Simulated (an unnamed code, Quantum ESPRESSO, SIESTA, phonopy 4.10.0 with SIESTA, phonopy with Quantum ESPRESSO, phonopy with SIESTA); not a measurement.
# TlSnH3 (Pm-3m): converging finite-displacement phonons, part 2 of 3

Wanted: convergence of finite-displacement phonons of TlSnH3 (Pm-3m).

Quantum ESPRESSO 7.5; DFT LDA, scalar-relativistic, plane waves, JTH PAW pseudopotentials (first level; the others are named where they enter).

So far, highest optical zone-centre mode (no LO-TO term) (cm⁻¹): step 5 (force constants by phonopy, Quantum ESPRESSO LDA (own cell)) 397.

The structure was built from a prototype and need not be the compound's stable phase.

**7. From forces to phonons, energy shift 0.001 Ry**

Level of this step: DFT LDA, numerical atomic orbitals (DZ), PseudoDojo norm-conserving pseudopotentials converted to PSML (phonopy 4.10.0 with SIESTA).

The input, phonons.py:

```python
import numpy as np
import phonopy

ph = phonopy.load('phonopy_disp.yaml', produce_fc=False, is_nac=False)
f = np.load('forces.npy')
ph.forces = f - f.mean(axis=1, keepdims=True)
ph.produce_force_constants()
ph.symmetrize_force_constants()
ph.run_qpoints([[0, 0, 0]])
print('THz', np.round(ph.qpoints.frequencies[0], 3))
ph.set_irreps([0, 0, 0], degeneracy_tolerance=0.05)
ph.show_irreps()
```

The run is started by

```sh
> python phonons.py
```

Output:

```text
THz [-9.987 -9.987 -9.987 -0.    -0.     0.     2.28   2.28   2.28   8.539
  8.539  8.539 10.515 10.515 10.515]

-------------------------------
  Irreducible representations
-------------------------------
q-point: [0. 0. 0.]
Point group: m-3m
Point group at q-point: m-3m

Original rotation matrices:

     1         2         3         4         5         6
 --------  --------  --------  --------  --------  --------
  1  0  0  -1  0  0   0 -1  0   0  1  0  -1  0  0   1  0  0
  0  1  0   0 -1  0   1  0  0  -1  0  0   0 -1  0   0  1  0
  0  0  1   0  0 -1   0  0  1   0  0 -1   0  0  1   0  0 -1

     7         8         9        10        11        12
 --------  --------  --------  --------  --------  --------
[...]
13        14        15        16        17        18
 --------  --------  --------  --------  --------  --------
[...]
37        38        39        40        41        42
[...]
43        44        45        46        47        48
[...]
Transformation matrix:

 1.000  0.000  0.000
 0.000  1.000  0.000
[...]
C2        sgd       C3        S6        C4        S4
[...]
C3        S6        C2        sgd       C3        S6
[...]
C4        S4        C3        S6        C4        S4
[...]
C3        S6        C2        sgd       C3        S6
 --------  --------  --------  --------  --------  --------
[...]
C2        sgd       C3        S6        C4        S4
 --------  --------  --------  --------  --------  --------
[...]
0  0 -1   0  0  1   0  0 -1   0  0  1   0  0 -1   0  0  1
  0 -1  0   0  1  0  -1  0  0   1  0  0   0  1  0   0 -1  0

Character table:

  1 (  -9.987): T1u
    ( 3,   0.0) ( 3, 180.0) ( 1,   0.0) ( 1, 180.0) ( 1, 180.0) ( 1,   0.0)
    ( 1,   0.0) ( 1, 180.0) ( 1, 180.0) ( 1,   0.0) ( 1, 180.0) ( 1,   0.0)
    ( 1, 180.0) ( 1,   0.0) ( 1, 180.0) ( 1,   0.0) ( 0,   0.0) ( 0,   0.0)
[...]
4 (  -0.000): T1u
[...]
7 (   2.280): T1u
[...]
10 (   8.539): T2u
[...]
13 (  10.515): T1u
[...]
( 0,   0.0) ( 0,   0.0) ( 1, 180.0) ( 1,   0.0) ( 0,   0.0) ( 0,   0.0)
    ( 1, 180.0) ( 1,   0.0) ( 0,   0.0) ( 0,   0.0) ( 1,   0.0) ( 1, 180.0)
```

The highest optical mode goes from 397 cm⁻¹ in the first run to 351 cm⁻¹ in the same cell.

**8. The two compared: Quantum ESPRESSO LDA JTH PAW 40 (own cell) and SIESTA LDA DZ, shift 0.001 Ry**

Both runs label their modes, so like is set beside like.

Numbers from this step:

```
root-mean-square difference : 58.19 cm⁻¹
largest difference          : 112.1 cm⁻¹
```

Optical modes, paired by symmetry label. Frequencies side by side, by row:

```
q (reciprocal lattice)  mode  Quantum ESPRESSO LDA JTH PAW 40 (own cell) (cm⁻¹)  SIESTA LDA DZ, shift 0.001 Ry (cm⁻¹)
                 0 0 0     1                                             -355.2                                -333.1
                 0 0 0     2                                             -355.2                                -333.1
                 0 0 0     3                                             -355.2                                -333.1
                 0 0 0     7                                              68.57                                 76.05
                 0 0 0     8                                              68.57                                 76.05
                 0 0 0     9                                              68.57                                 76.05
                 0 0 0    10                                              371.7                                 350.8
                 0 0 0    11                                              371.7                                 350.8
                 0 0 0    12                                              371.7                                 350.8
                 0 0 0    13                                              396.9                                 284.9
                 0 0 0    14                                              396.9                                 284.9
                 0 0 0    15                                              396.9                                 284.9
```

The largest difference on the solved modes is 112.1 cm⁻¹, 28 % of the first level's highest frequency, on a mode that goes from 397 to 285 cm⁻¹.

**9. Forces on displaced atoms, energy shift 0.005 Ry**

The input, forces.py:

```python
import os
import numpy as np
from ase.io import read, write
from ase.units import Rydberg
from ase.calculators.siesta import Siesta
from ase.calculators.siesta.parameters import Species
from glob import glob

def calculator(label):
    return Siesta(label='siesta', directory=label, command='mpirun -n 4 siesta < PREFIX.fdf > PREFIX.out', xc='PW92', basis_set='DZ',
                  energy_shift=0.005 * Rydberg, mesh_cutoff=800 * Rydberg, spin='non-polarized', pseudo_path=os.path.abspath('pseudo'), symlink_pseudos=True,
                  species=[Species(symbol=e, basis_set='DZ', pseudopotential=e + '.psml') for e in ['Tl', 'Sn', 'H']],
                  fdf_arguments={'kgrid.MonkhorstPack': ['10 0 0 0.0', '0 10 0 0.0', '0 0 10 0.0'], 'SCF.DM.Tolerance': 1e-6, 'MaxSCFIterations': 200, 'SCF.MustConverge': True,
                                 'ElectronicTemperature': '0.1 eV', 'SCF.Mixer.Weight': 0.2, 'SCF.Mixer.History': 8, 'Diag.ParallelOverK': True,
                                 'Grid.CellSampling': ['0.5 0.5 0.0', '0.5 0.0 0.5', '0.0 0.5 0.5']})

forces = []
for name in sorted(glob('POSCAR-*')):
    atoms = read(name, format='vasp')
    atoms.calc = calculator(name.replace('POSCAR', 'disp'))
    forces.append(atoms.get_forces())
    print(name, 'energy', round(atoms.get_potential_energy(), 6), 'eV  largest force', round(float(abs(forces[-1]).max()), 5), 'eV/A', flush=True)
np.save('forces.npy', np.array(forces))
```

The input, POSCAR:

```
Tl Sn H 
 1.0000000000000000
     4.1192020999999981    0.0000000000000000    0.0000000000000000
     0.0000000000000000    4.1192020999999981    0.0000000000000000
     0.0000000000000000    0.0000000000000000    4.1192020999999981
 Tl  Sn  H  
   1   1   3
Direct
  0.0000000000000000  0.0000000000000000  0.0000000000000000
  0.5000000000000000  0.5000000000000000  0.5000000000000000
  0.5000000000000000  0.5000000000000000  0.0000000000000000
  0.5000000000000000  0.0000000000000000  0.5000000000000000
  0.0000000000000000  0.5000000000000000  0.5000000000000000
```

The input, displace.py:

```python
import phonopy
from phonopy.interface.calculator import read_crystal_structure, write_supercells_with_displacements

cell, info = read_crystal_structure('POSCAR', interface_mode='vasp')
ph = phonopy.Phonopy(cell, supercell_matrix=[1, 1, 1], primitive_matrix='P')
ph.generate_displacements(distance=0.02)
write_supercells_with_displacements('vasp', ph.supercell, ph.supercells_with_displacements)
ph.save('phonopy_disp.yaml')
print(len(ph.supercells_with_displacements), 'displaced supercells of', len(ph.supercell), 'atoms')
```

The run is started by

```sh
> python displace.py
> python forces.py
```

Output:

```text
POSCAR-001 energy -3832.56103 eV  largest force 0.03005 eV/A
POSCAR-002 energy -3832.5608 eV  largest force 0.04349 eV/A
POSCAR-003 energy -3832.561254 eV  largest force 0.00567 eV/A
```

The largest force components lie between 0.0057 and 0.043 eV/Å.

**10. Force constants by phonopy, energy shift 0.005 Ry**

phonons.py is that of step 7.

The run is started by

```sh
> python phonons.py
```

Output:

```text
THz [-8.994 -8.994 -8.994 -0.     0.     0.     2.213  2.213  2.213  6.511
  6.511  6.511  8.602  8.602  8.602]

-------------------------------
  Irreducible representations
-------------------------------
q-point: [0. 0. 0.]
Point group: m-3m
Point group at q-point: m-3m

Original rotation matrices:

     1         2         3         4         5         6
 --------  --------  --------  --------  --------  --------
  1  0  0  -1  0  0   0 -1  0   0  1  0  -1  0  0   1  0  0
  0  1  0   0 -1  0   1  0  0  -1  0  0   0 -1  0   0  1  0
  0  0  1   0  0 -1   0  0  1   0  0 -1   0  0  1   0  0 -1

     7         8         9        10        11        12
 --------  --------  --------  --------  --------  --------
[...]
13        14        15        16        17        18
 --------  --------  --------  --------  --------  --------
[...]
37        38        39        40        41        42
[...]
43        44        45        46        47        48
[...]
Transformation matrix:

 1.000  0.000  0.000
 0.000  1.000  0.000
[...]
C2        sgd       C3        S6        C4        S4
[...]
C3        S6        C2        sgd       C3        S6
[...]
C4        S4        C3        S6        C4        S4
[...]
C3        S6        C2        sgd       C3        S6
 --------  --------  --------  --------  --------  --------
[...]
C2        sgd       C3        S6        C4        S4
 --------  --------  --------  --------  --------  --------
[...]
0  0 -1   0  0  1   0  0 -1   0  0  1   0  0 -1   0  0  1
  0 -1  0   0  1  0  -1  0  0   1  0  0   0  1  0   0 -1  0

Character table:

  1 (  -8.994): T1u
    ( 3,   0.0) ( 3, 180.0) ( 1,   0.0) ( 1, 180.0) ( 1, 180.0) ( 1,   0.0)
    ( 1,   0.0) ( 1, 180.0) ( 1, 180.0) ( 1,   0.0) ( 1, 180.0) ( 1,   0.0)
    ( 1, 180.0) ( 1,   0.0) ( 1, 180.0) ( 1,   0.0) ( 0,   0.0) ( 0,   0.0)
[...]
4 (  -0.000): T1u
[...]
7 (   2.213): T1u
[...]
10 (   6.511): T2u
[...]
13 (   8.602): T1u
[...]
( 0,   0.0) ( 0,   0.0) ( 1, 180.0) ( 1,   0.0) ( 0,   0.0) ( 0,   0.0)
    ( 1, 180.0) ( 1,   0.0) ( 0,   0.0) ( 0,   0.0) ( 1,   0.0) ( 1, 180.0)
```

The highest optical mode goes from 397 cm⁻¹ in the first run to 287 cm⁻¹ in the same cell.

**11. The two compared: Quantum ESPRESSO LDA JTH PAW 40 (own cell) and SIESTA LDA DZ, shift 0.005 Ry**

Numbers from this step:

```yaml
root_mean_square_difference: 103.2 cm⁻¹
largest_difference: 179.8 cm⁻¹
```

Optical modes, paired by symmetry label. Frequencies side by side, by row:

```
q (reciprocal lattice)  mode  Quantum ESPRESSO LDA JTH PAW 40 (own cell) (cm⁻¹)  SIESTA LDA DZ, shift 0.005 Ry (cm⁻¹)
                 0 0 0     1                                             -355.2                                  -300
                 0 0 0     2                                             -355.2                                  -300
                 0 0 0     3                                             -355.2                                  -300
                 0 0 0     7                                              68.57                                 73.83
                 0 0 0     8                                              68.57                                 73.83
                 0 0 0     9                                              68.57                                 73.83
                 0 0 0    10                                              371.7                                 286.9
                 0 0 0    11                                              371.7                                 286.9
                 0 0 0    12                                              371.7                                 286.9
                 0 0 0    13                                              396.9                                 217.2
                 0 0 0    14                                              396.9                                 217.2
                 0 0 0    15                                              396.9                                 217.2
```

The largest difference on the solved modes is 179.8 cm⁻¹, 45 % of the first level's highest frequency, on a mode that goes from 397 to 217 cm⁻¹.

**12. Forces on displaced atoms, energy shift 0.01 Ry**

Changes to forces.py since step 9:

```diff
@@ -10,3 +10,3 @@
     return Siesta(label='siesta', directory=label, command='mpirun -n 4 siesta < PREFIX.fdf > PREFIX.out', xc='PW92', basis_set='DZ',
-                  energy_shift=0.005 * Rydberg, mesh_cutoff=800 * Rydberg, spin='non-polarized', pseudo_path=os.path.abspath('pseudo'), symlink_pseudos=True,
+                  energy_shift=0.01 * Rydberg, mesh_cutoff=800 * Rydberg, spin='non-polarized', pseudo_path=os.path.abspath('pseudo'), symlink_pseudos=True,
                   species=[Species(symbol=e, basis_set='DZ', pseudopotential=e + '.psml') for e in ['Tl', 'Sn', 'H']],
```

POSCAR is that of step 9.

displace.py is that of step 9.

The run is started by

```sh
> python displace.py
> python forces.py
```

Output:

```text
POSCAR-001 energy -3831.471903 eV  largest force 0.03427 eV/A
POSCAR-002 energy -3831.471777 eV  largest force 0.04221 eV/A
POSCAR-003 energy -3831.472202 eV  largest force 0.00578 eV/A
```

The largest force components lie between 0.0058 and 0.042 eV/Å.

**13. From forces to phonons, energy shift 0.01 Ry**

phonons.py is that of step 10.

The run is started by

```sh
> python phonons.py
```

Output:

```text
THz [-7.19  -7.19  -7.19  -0.     0.     0.     2.64   2.64   2.64   2.76
  2.76   2.76   7.011  7.011  7.011]

-------------------------------
  Irreducible representations
-------------------------------
q-point: [0. 0. 0.]
Point group: m-3m
Point group at q-point: m-3m

Original rotation matrices:

     1         2         3         4         5         6
 --------  --------  --------  --------  --------  --------
  1  0  0  -1  0  0   0 -1  0   0  1  0  -1  0  0   1  0  0
  0  1  0   0 -1  0   1  0  0  -1  0  0   0 -1  0   0  1  0
  0  0  1   0  0 -1   0  0  1   0  0 -1   0  0  1   0  0 -1

     7         8         9        10        11        12
 --------  --------  --------  --------  --------  --------
[...]
13        14        15        16        17        18
 --------  --------  --------  --------  --------  --------
[...]
37        38        39        40        41        42
[...]
43        44        45        46        47        48
[...]
Transformation matrix:

 1.000  0.000  0.000
 0.000  1.000  0.000
[...]
C2        sgd       C3        S6        C4        S4
[...]
C3        S6        C2        sgd       C3        S6
[...]
C4        S4        C3        S6        C4        S4
[...]
C3        S6        C2        sgd       C3        S6
 --------  --------  --------  --------  --------  --------
[...]
C2        sgd       C3        S6        C4        S4
 --------  --------  --------  --------  --------  --------
[...]
0  0 -1   0  0  1   0  0 -1   0  0  1   0  0 -1   0  0  1
  0 -1  0   0  1  0  -1  0  0   1  0  0   0  1  0   0 -1  0

Character table:

  1 (  -7.190): T1u
    ( 3,   0.0) ( 3, 180.0) ( 1,   0.0) ( 1, 180.0) ( 1, 180.0) ( 1,   0.0)
    ( 1,   0.0) ( 1, 180.0) ( 1, 180.0) ( 1,   0.0) ( 1, 180.0) ( 1,   0.0)
    ( 1, 180.0) ( 1,   0.0) ( 1, 180.0) ( 1,   0.0) ( 0,   0.0) ( 0,   0.0)
[...]
4 (  -0.000): T1u
[...]
7 (   2.640): T1u
[...]
10 (   2.760): T2u
[...]
13 (   7.011): T1u
[...]
( 0,   0.0) ( 0,   0.0) ( 1, 180.0) ( 1,   0.0) ( 0,   0.0) ( 0,   0.0)
    ( 1, 180.0) ( 1,   0.0) ( 0,   0.0) ( 0,   0.0) ( 1,   0.0) ( 1, 180.0)
```

The highest optical mode goes from 397 cm⁻¹ in the first run to 234 cm⁻¹ in the same cell.

**14. The two compared: Quantum ESPRESSO LDA JTH PAW 40 (own cell) and SIESTA LDA DZ, shift 0.01 Ry**

Worked out from the results:

| Quantity | Value |
| --- | --- |
| root-mean-square difference | 177.2 cm⁻¹ |
| largest difference | 304.9 cm⁻¹ |

Optical modes, paired by symmetry label. Frequencies side by side, by row:

```
q (reciprocal lattice)  mode  Quantum ESPRESSO LDA JTH PAW 40 (own cell) (cm⁻¹)  SIESTA LDA DZ, shift 0.01 Ry (cm⁻¹)
                 0 0 0     1                                             -355.2                               -239.8
                 0 0 0     2                                             -355.2                               -239.8
                 0 0 0     3                                             -355.2                               -239.8
                 0 0 0     7                                              68.57                                88.06
                 0 0 0     8                                              68.57                                88.06
                 0 0 0     9                                              68.57                                88.06
                 0 0 0    10                                              371.7                                233.9
                 0 0 0    11                                              371.7                                233.9
                 0 0 0    12                                              371.7                                233.9
                 0 0 0    13                                              396.9                                92.06
                 0 0 0    14                                              396.9                                92.06
                 0 0 0    15                                              396.9                                92.06
```

The largest difference on the solved modes is 304.9 cm⁻¹, 77 % of the first level's highest frequency, on a mode that goes from 397 to 92 cm⁻¹.

**15. Displaced cells, energy shift 0.02 Ry**

Changes to forces.py since step 12:

```diff
@@ -10,3 +10,3 @@
     return Siesta(label='siesta', directory=label, command='mpirun -n 4 siesta < PREFIX.fdf > PREFIX.out', xc='PW92', basis_set='DZ',
-                  energy_shift=0.01 * Rydberg, mesh_cutoff=800 * Rydberg, spin='non-polarized', pseudo_path=os.path.abspath('pseudo'), symlink_pseudos=True,
+                  energy_shift=0.02 * Rydberg, mesh_cutoff=800 * Rydberg, spin='non-polarized', pseudo_path=os.path.abspath('pseudo'), symlink_pseudos=True,
                   species=[Species(symbol=e, basis_set='DZ', pseudopotential=e + '.psml') for e in ['Tl', 'Sn', 'H']],
```

POSCAR is that of step 12.

displace.py is that of step 12.

The run is started by

```sh
> python displace.py
> python forces.py
```

Output:

```text
POSCAR-001 energy -3828.959339 eV  largest force 0.04734 eV/A
POSCAR-002 energy -3828.959237 eV  largest force 0.0543 eV/A
POSCAR-003 energy -3828.959759 eV  largest force 0.00559 eV/A
```

The largest force components lie between 0.0056 and 0.054 eV/Å.

**16. Force constants by phonopy, energy shift 0.02 Ry**

phonons.py is that of step 13.

The run is started by

```sh
> python phonons.py
```

Output:

```text
THz [-5.467 -5.467 -5.467 -0.    -0.     0.     3.112  3.112  3.112  3.157
  3.157  3.157  7.205  7.205  7.205]

-------------------------------
  Irreducible representations
-------------------------------
q-point: [0. 0. 0.]
Point group: m-3m
Point group at q-point: m-3m

Original rotation matrices:

     1         2         3         4         5         6
 --------  --------  --------  --------  --------  --------
  1  0  0  -1  0  0   0 -1  0   0  1  0  -1  0  0   1  0  0
  0  1  0   0 -1  0   1  0  0  -1  0  0   0 -1  0   0  1  0
  0  0  1   0  0 -1   0  0  1   0  0 -1   0  0  1   0  0 -1

     7         8         9        10        11        12
 --------  --------  --------  --------  --------  --------
[...]
13        14        15        16        17        18
 --------  --------  --------  --------  --------  --------
[...]
37        38        39        40        41        42
[...]
43        44        45        46        47        48
[...]
Transformation matrix:

 1.000  0.000  0.000
 0.000  1.000  0.000
[...]
C2        sgd       C3        S6        C4        S4
[...]
C3        S6        C2        sgd       C3        S6
[...]
C4        S4        C3        S6        C4        S4
[...]
C3        S6        C2        sgd       C3        S6
 --------  --------  --------  --------  --------  --------
[...]
C2        sgd       C3        S6        C4        S4
 --------  --------  --------  --------  --------  --------
[...]
0  0 -1   0  0  1   0  0 -1   0  0  1   0  0 -1   0  0  1
  0 -1  0   0  1  0  -1  0  0   1  0  0   0  1  0   0 -1  0

Character table:

  1 (  -5.467): T1u
    ( 3,   0.0) ( 3, 180.0) ( 1,   0.0) ( 1, 180.0) ( 1, 180.0) ( 1,   0.0)
    ( 1,   0.0) ( 1, 180.0) ( 1, 180.0) ( 1,   0.0) ( 1, 180.0) ( 1,   0.0)
    ( 1, 180.0) ( 1,   0.0) ( 1, 180.0) ( 1,   0.0) ( 0,   0.0) ( 0,   0.0)
[...]
4 (   0.000): T1u
[...]
7 (   3.112): Not found. Try adjusting tolerance value in IRREPS.
[...]
13 (   7.205): T1u
[...]
( 0,   0.0) ( 0,   0.0) ( 1, 180.0) ( 1,   0.0) ( 0,   0.0) ( 0,   0.0)
    ( 1, 180.0) ( 1,   0.0) ( 0,   0.0) ( 0,   0.0) ( 1,   0.0) ( 1, 180.0)
```

The highest optical mode goes from 397 cm⁻¹ in the first run to 240 cm⁻¹ in the same cell.

(Continued in part 3 of 3.)

[Host names and launcher messages were left out of these logs when they were recorded.]

[Logs are printed without paths, hosts, clocks, repeated set-up lines and the standing remarks that a program may print on its own settings, such as how far it seeks lower states.]

[Hosts, paths, dates, database ids (printed as entryN), source tags and the programs' standing remarks are cut or masked in the printed files.]
